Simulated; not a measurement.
# ZrN/GaN/HfB2: conductance against the thickness of the layer, part 2 of 6

Wanted: T(E), the conductance and its decay constant for ZrN/GaN/HfB2. The lower electrode is ZrN rock salt(111), the upper one HfB2 AlB2(0001); the barrier is GaN wurtzite(0001) (whole bilayers). In the first transport cell, after relaxation, the nearest pair of electrode and barrier is Zr–N at 2.49 Å, at a slant, at the lower face and Hf–Ga at 2.96 Å, at a slant, at the upper one. All share a net of side 3.236 Å, which strains the lower electrode by -0.5 %, the upper one by +2.7 % and the barrier by +0.5 %, against typed lattice constants near PBE's. The first steps treat the bulk electrodes alone.

PBE DFT, plane waves, PAW files (the session's first sound run).

So far: The structure; Layer spacing of the electrode, 6 atoms, electrode ZrN rock salt(111); The strained electrode, 3 atoms, electrode HfB2 AlB2(0001).

## (4) Relaxation

System of this step: ZrN/GaN/HfB2. The cell holds 18 atoms: 6 N, 2 Zr, 4 Ga, 2 Hf and 4 B. Cell: a = 3.236 Å, b = 3.236 Å, c = 37.657 Å, α = 90.0°, β = 90.0°, γ = 120.0°. Vacuum lies along c.

The starting distances are typed guesses, too rough for a quantity that is exponential in distance. A short slab in vacuum serves: only the barrier and the layers next to it are taken over, and later cells can add or drop layers in the barrier's middle. The dipole correction removes the field that unlike faces would set up across the vacuum.

input.yaml

```yaml
crystal:
  lattice:
    - [3.236, 0.0, 0.0]
    - [-1.618, 2.8024582066, 0.0]
    - [0.0, 0.0, 37.6568128909]
  atoms:
    - { symbol: "N", position: [0.0, 0.0, 0.2124449571] }
    - { symbol: Zr, position: [0.33333333, 0.66666667, 0.2478349815] }
    - { symbol: "N", position: [0.66666667, 0.33333333, 0.2832250058] }
    - { symbol: Zr, position: [0.0, 0.0, 0.3186150302] }
    - { symbol: "N", position: [0.33333333, 0.66666667, 0.3631266744] }
    - { symbol: Ga, position: [0.66666667, 0.33333333, 0.3801827697] }
    - { symbol: "N", position: [0.66666667, 0.33333333, 0.4324603953] }
    - { symbol: Ga, position: [0.33333333, 0.66666667, 0.4495164907] }
    - { symbol: "N", position: [0.33333333, 0.66666667, 0.5017941163] }
    - { symbol: Ga, position: [0.66666667, 0.33333333, 0.5188502116] }
    - { symbol: "N", position: [0.66666667, 0.33333333, 0.5711278372] }
    - { symbol: Ga, position: [0.33333333, 0.66666667, 0.5881839326] }
    - { symbol: Hf, position: [0.66666667, 0.33333333, 0.6511931753] }
    - { symbol: B, position: [0.0, 0.0, 0.6966471311] }
    - { symbol: B, position: [0.33333333, 0.66666667, 0.6966471311] }
    - { symbol: Hf, position: [0.66666667, 0.33333333, 0.742101087] }
    - { symbol: B, position: [0.0, 0.0, 0.7875550429] }
    - { symbol: B, position: [0.33333333, 0.66666667, 0.7875550429] }
kpoints:
  mp_grid: { grid: [8, 8, 1] }
scf:
  occupations: { method: fermi_dirac, width: 0.1 }
  max_iter: 150
hamiltonian:
  xc: pbe
efield:
  axis: 3
  dipole_correction: true
relax:
  f_tol: 0.04
  max_steps: 60
output:
  forces: true
```

Started as:

```
$ dft run input.yaml --threads 4 --pin off --max-ram 10240MiB --backend cpu --events-out ev --progress --plain --runs-dir out
```

Numbers of over 12 decimals in the logs are rounded to 6 here.

Output:

```text
[...]
Crystal: 18 atoms, lattice volume = 341.500 Å³
Basis set: ecut = 420 eV, 6797 PW (Γ), exchange–correlation on 48×48×512 points (8 copies of the dense FFT grid, shifted against one another)
Bands: 103, of which v1, the nominal top of the filled ones, is band 85 counted from 1 (84 counted from 0)
Symmetry: 6 space group operations
[...]
k-points: 10 of 64 (time reversal used)
[...]
SCF iter   1: F=—  HF=-57879.577470 eV  |F-HF|=—  |Δ(HF+E_count)|=         —  Δρ=1.33e-2  dr2=6.39e1  ethr=1.77e-3  p=0.141 e·Å  D=7.49e-2 V/Å  ΔV_dip=-2.82 eV  dr2_dipole=5.91e1  V_vac-E_F(+/−)=5.48/8.29 eV  ⟨swp⟩=7.1  Hψ=4522  notcnv=0  defer=22
efield: sawtooth ramp at fractional position 0.9500 (placed from the atoms, in the widest stretch of the axis that holds none; the zero of the levels goes with the place), width 0.1000; the density the first Hamiltonian is built on has a dipole p = 0.141 e·Å; the dipole correction subtracts the counter field D = 7.49e-2 V/Å, which shifts the + side's vacuum level by -2.82 eV against the − side's; the planar-averaged density in the ramp window peaks in size at 1.0e-4 e/Å³
[...]
SCF iter   2: F=—  HF=-57881.207101 eV  |F-HF|=—  |Δ(HF+E_count)|=    1.63e0  Δρ=2.98e-2  dr2=3.16e2  ethr=1.77e-3  p=0.009 e·Å  D=4.68e-3 V/Å  ΔV_dip=-0.18 eV  dr2_dipole=3.45e2  V_vac-E_F(+/−)=7.30/7.47 eV  ⟨swp⟩=3.3  Hψ=1418  notcnv=0  defer=63  recentre
[...]
SCF iter   9: F=-57878.932365 eV  HF=-57878.932371 eV  |F-HF|=6.26e-6  |Δ(HF+E_count)|=   3.49e-5  Δρ=1.86e-5  dr2=5.01e-6  ethr=2.35e-8  p=0.101 e·Å  D=5.37e-2 V/Å  ΔV_dip=-2.02 eV  dr2_dipole=2.00e-6  V_vac-E_F(+/−)=6.09/8.12 eV  ⟨swp⟩=4.5  Hψ=5013  notcnv=0
SCF 1 converged in 9 iterations: F = -57878.932365 eV  dr2 = 5.01e-6
[...]
relax step   1: F+E_penalty+E_count = -57878.93236453 eV  Δ(F+E_penalty+E_count) = +0.000e0 eV  max|allowed force component| = 5.590e0 eV/Å  Δτ_max = 0.0000 Å  (9 SCF iters, dr2 threshold 4.00e-5 eV, accepted)
[...]
SCF iter   1: F=—  HF=-57880.912423 eV  |F-HF|=—  |Δ(HF+E_count)|=         —  Δρ=1.92e-2  dr2=2.58e0  ethr=1.51e-3  p=0.101 e·Å  D=5.37e-2 V/Å  ΔV_dip=-2.02 eV  dr2_dipole=8.00e-1  V_vac-E_F(+/−)=6.05/8.08 eV  ⟨swp⟩=1.0  Hψ=4168  notcnv=0  defer=41
efield: sawtooth ramp at fractional position 0.9500 (handed on by an earlier solve), width 0.1000; the density the first Hamiltonian is built on has a dipole p = 0.101 e·Å; the dipole correction subtracts the counter field D = 5.37e-2 V/Å, which shifts the + side's vacuum level by -2.02 eV against the − side's; the planar-averaged density in the ramp window peaks in size at 4.3e-6 e/Å³
[...]
SCF iter   2: F=—  HF=-57881.029727 eV  |F-HF|=—  |Δ(HF+E_count)|=   1.17e-1  Δρ=2.83e-2  dr2=9.19e0  ethr=1.51e-3  p=0.049 e·Å  D=2.58e-2 V/Å  ΔV_dip=-0.97 eV  dr2_dipole=7.34e0  V_vac-E_F(+/−)=5.88/6.85 eV  ⟨swp⟩=3.5  Hψ=1814  notcnv=0  defer=41  recentre
[...]
SCF iter   9: F=-57880.540330 eV  HF=-57880.540370 eV  |F-HF|=3.96e-5  |Δ(HF+E_count)|=   1.77e-5  Δρ=1.41e-5  dr2=1.76e-5  ethr=5.88e-8  p=0.075 e·Å  D=3.97e-2 V/Å  ΔV_dip=-1.49 eV  dr2_dipole=2.30e-5  V_vac-E_F(+/−)=5.94/7.44 eV  ⟨swp⟩=3.6  Hψ=3948  notcnv=0
SCF 2 converged in 9 iterations: F = -57880.540330 eV  dr2 = 1.76e-5
relax step   2: F+E_penalty+E_count = -57880.54033021 eV  Δ(F+E_penalty+E_count) = -1.608e0 eV  max|allowed force component| = 2.570e0 eV/Å  Δτ_max = 0.1949 Å  (9 SCF iters, dr2 threshold 1.00e-4 eV, accepted)
SCF iter   1: F=—  HF=-57881.238732 eV  |F-HF|=—  |Δ(HF+E_count)|=         —  Δρ=1.40e-2  dr2=7.97e0  ethr=3.10e-3  p=0.075 e·Å  D=3.97e-2 V/Å  ΔV_dip=-1.49 eV  dr2_dipole=7.12e0  V_vac-E_F(+/−)=5.83/7.32 eV  ⟨swp⟩=5.1  Hψ=2826  notcnv=0  defer=29
[...]
SCF iter   8: F=-57880.756274 eV  HF=-57880.756289 eV  |F-HF|=1.45e-5  |Δ(HF+E_count)|=   5.40e-6  Δρ=2.51e-5  dr2=1.28e-5  ethr=5.88e-8  p=-0.051 e·Å  D=-2.72e-2 V/Å  ΔV_dip=1.02 eV  dr2_dipole=3.96e-6  V_vac-E_F(+/−)=5.82/4.80 eV  ⟨swp⟩=3.2  Hψ=4441  notcnv=0
SCF 3 converged in 8 iterations: F = -57880.756274 eV  dr2 = 1.28e-5
relax step   3: F+E_penalty+E_count = -57880.75627446 eV  Δ(F+E_penalty+E_count) = -2.159e-1 eV  max|allowed force component| = 1.724e0 eV/Å  Δτ_max = 0.1935 Å  (8 SCF iters, dr2 threshold 1.00e-4 eV, accepted)
[...]
relax step   4: F+E_penalty+E_count = -57880.87534972 eV  Δ(F+E_penalty+E_count) = -1.191e-1 eV  max|allowed force component| = 5.693e-1 eV/Å  Δτ_max = 0.1247 Å  (7 SCF iters, dr2 threshold 1.00e-4 eV, accepted)
[...]
relax step   5: F+E_penalty+E_count = -57880.89676157 eV  Δ(F+E_penalty+E_count) = -2.141e-2 eV  max|allowed force component| = 3.568e-1 eV/Å  Δτ_max = 0.1188 Å  (7 SCF iters, dr2 threshold 3.53e-5 eV, accepted)
[...]
relax step   6: F+E_penalty+E_count = -57880.90145615 eV  Δ(F+E_penalty+E_count) = -4.695e-3 eV  max|allowed force component| = 3.585e-1 eV/Å  Δτ_max = 0.0644 Å  (7 SCF iters, dr2 threshold 1.39e-5 eV, accepted)
[...]
relax step   7: F+E_penalty+E_count = -57880.90838277 eV  Δ(F+E_penalty+E_count) = -6.927e-3 eV  max|allowed force component| = 5.599e-2 eV/Å  Δτ_max = 0.0341 Å  (5 SCF iters, dr2 threshold 5.05e-5 eV, accepted)
SCF iter   1: F=—  HF=-57880.908930 eV  |F-HF|=—  |Δ(HF+E_count)|=         —  Δρ=4.70e-4  dr2=2.97e-3  ethr=1.49e-5  p=0.010 e·Å  D=5.47e-3 V/Å  ΔV_dip=-0.21 eV  dr2_dipole=5.39e-4  V_vac-E_F(+/−)=5.86/6.07 eV  ⟨swp⟩=2.0  Hψ=1763  notcnv=0  defer=46
[...]
SCF iter   7: F=-57880.908681 eV  HF=-57880.908681 eV  |F-HF|=5.09e-8  |Δ(HF+E_count)|=   9.27e-8  Δρ=2.15e-6  dr2=7.55e-8  ethr=5.88e-11  p=0.011 e·Å  D=5.59e-3 V/Å  ΔV_dip=-0.21 eV  dr2_dipole=2.71e-8  V_vac-E_F(+/−)=5.86/6.07 eV  ⟨swp⟩=5.3  Hψ=4201  notcnv=0
SCF 8 converged in 7 iterations: F = -57880.908681 eV  dr2 = 7.55e-8
relax step   8: F+E_penalty+E_count = -57880.90868107 eV  Δ(F+E_penalty+E_count) = -2.983e-4 eV  max|allowed force component| = 1.278e-2 eV/Å  Δτ_max = 0.0056 Å  (7 SCF iters, accepted)
SCF converged after 7 iterations
Free energy (F): -57880.908681 eV
[...]
Internal energy: -57880.733969 eV  (E = F + TS)
E sigma→0 (E₀):  -57880.821325 eV
Entropy (-TS):   -0.174712 eV (-9.706 meV/atom)
Fermi energy:    6.663164 eV
Dipole field:    D = 0.005423 V/Å  (p = 0.010234 e·Å, saw-weighted, corrected)
Work function:   Φ+ = 5.8651 eV   Φ− = 6.0694 eV
Levels:          The Fermi level and band energies are counted from a zero that moves with the ramp; work functions are not
[...]
--- Forces (eV/Å), atoms counted from 1 ---
  atom   1  N      0.00000000    -0.00000000     0.00478140
  atom   2  Zr     0.00000000     0.00000000    -0.00019413
  atom   3  N      0.00000000     0.00000000    -0.00471257
  atom   4  Zr     0.00000000     0.00000000     0.00641839
  atom   5  N      0.00000000    -0.00000000     0.00170248
  atom   6  Ga     0.00000000     0.00000000     0.01131195
  atom   7  N     -0.00000000     0.00000000    -0.01122711
  atom   8  Ga     0.00000000    -0.00000000    -0.01277967
  atom   9  N      0.00000000    -0.00000000     0.00045293
  atom  10  Ga     0.00000000     0.00000000     0.00312895
  atom  11  N      0.00000000     0.00000000     0.00085943
  atom  12  Ga     0.00000000    -0.00000000    -0.00226220
  atom  13  Hf    -0.00000000    -0.00000000     0.00164563
  atom  14  B      0.00000000    -0.00000000     0.00059469
  atom  15  B      0.00000000     0.00000000     0.00208213
  atom  16  Hf     0.00000000    -0.00000000     0.00055896
  atom  17  B      0.00000000    -0.00000000    -0.00125509
  atom  18  B      0.00000000     0.00000000    -0.00109754
  max |Σ_I F_I| component: 8.61e-6 eV/Å
--- Relaxed structure (8 steps of the walk, 8 accepted, 0 SCFs on fresh bases) ---
  F+E_penalty+E_count = -57880.90868107 eV   max|allowed force component| = 1.278e-2 eV/Å
  atoms:
    - { symbol: N, position: [1.0301315259581534e-17, 0, 0.219350] }
    - { symbol: Zr, position: [0.333333, 0.666667, 0.240209] }
    - { symbol: N, position: [0.666667, 0.333333, 0.284615] }
    - { symbol: Zr, position: [-3.1788487726042947e-18, 0, 0.316484] }
    - { symbol: N, position: [0.333333, 0.666667, 0.360044] }
    - { symbol: Ga, position: [0.666667, 0.333333, 0.380968] }
    - { symbol: N, position: [0.666667, 0.333333, 0.432169] }
    - { symbol: Ga, position: [0.333333, 0.666667, 0.450630] }
    - { symbol: N, position: [0.333333, 0.666667, 0.501984] }
    - { symbol: Ga, position: [0.666667, 0.333333, 0.520402] }
    - { symbol: N, position: [0.666667, 0.333333, 0.571667] }
    - { symbol: Ga, position: [0.333333, 0.666667, 0.591386] }
    - { symbol: Hf, position: [0.666667, 0.333333, 0.652319] }
    - { symbol: B, position: [-9.42788309529294e-19, 0, 0.696015] }
    - { symbol: B, position: [0.333333, 0.666667, 0.696441] }
    - { symbol: Hf, position: [0.666667, 0.333333, 0.743599] }
    - { symbol: B, position: [-3.292534869631999e-18, 0, 0.785348] }
    - { symbol: B, position: [0.333333, 0.666667, 0.785430] }
```

The job ended after 80 s (4 threads of Arm Neoverse V1, shared host; peak memory 1.2 GiB; 5.2 min of CPU time).

Step by step:

| step | energy less that of the first step (eV) | largest force component (eV/Å) |
| --- | --- | --- |
| 1 | 0.0000 | 5.5897 |
| 2 | -1.6080 | 2.5701 |
| 3 | -1.8239 | 1.7237 |
| 4 | -1.9430 | 0.5693 |
| 5 | -1.9644 | 0.3568 |
| 6 | -1.9691 | 0.3585 |
| 7 | -1.9760 | 0.0560 |
| 8 | -1.9763 | 0.0128 |

Forces are held to the 6 operations that the run works with; a distortion that breaks them can't arise in this run.

The atoms that moved most (Å):

```csv
atom,dx,dy,dz,length
Zr2,0.000,0.000,-0.287,0.287
N1,0.000,0.000,0.260,0.260
Ga12,0.000,0.000,0.121,0.121
N5,0.000,0.000,-0.116,0.116
B17,0.000,0.000,-0.083,0.083
Zr4,0.000,0.000,-0.080,0.080
B18,0.000,0.000,-0.080,0.080
Ga10,0.000,0.000,0.058,0.058
```

Numbers from this step:

```yaml
free_energy: -57880.9087 eV
fermi_energy: 6.663 eV
work_function_upper_face: 5.865 eV
work_function_lower_face: 6.069 eV
dipole_moment: 0.01023 e·Å
dipole_field: 0.005423 V/Å
```

The largest force component on a free atom ends at 0.013 eV/Å. The work functions of the outer faces are 6.07 and 5.87 eV.

(Part 2 of 6 ends here.)

[Logs are printed without paths, hosts, clocks, repeated set-up lines and the standing remarks that a program may print on its own settings, such as how far it seeks lower states.]

[Hosts, paths, dates, database ids (printed as entryN), source tags and the programs' standing remarks are cut or masked in the printed files.]
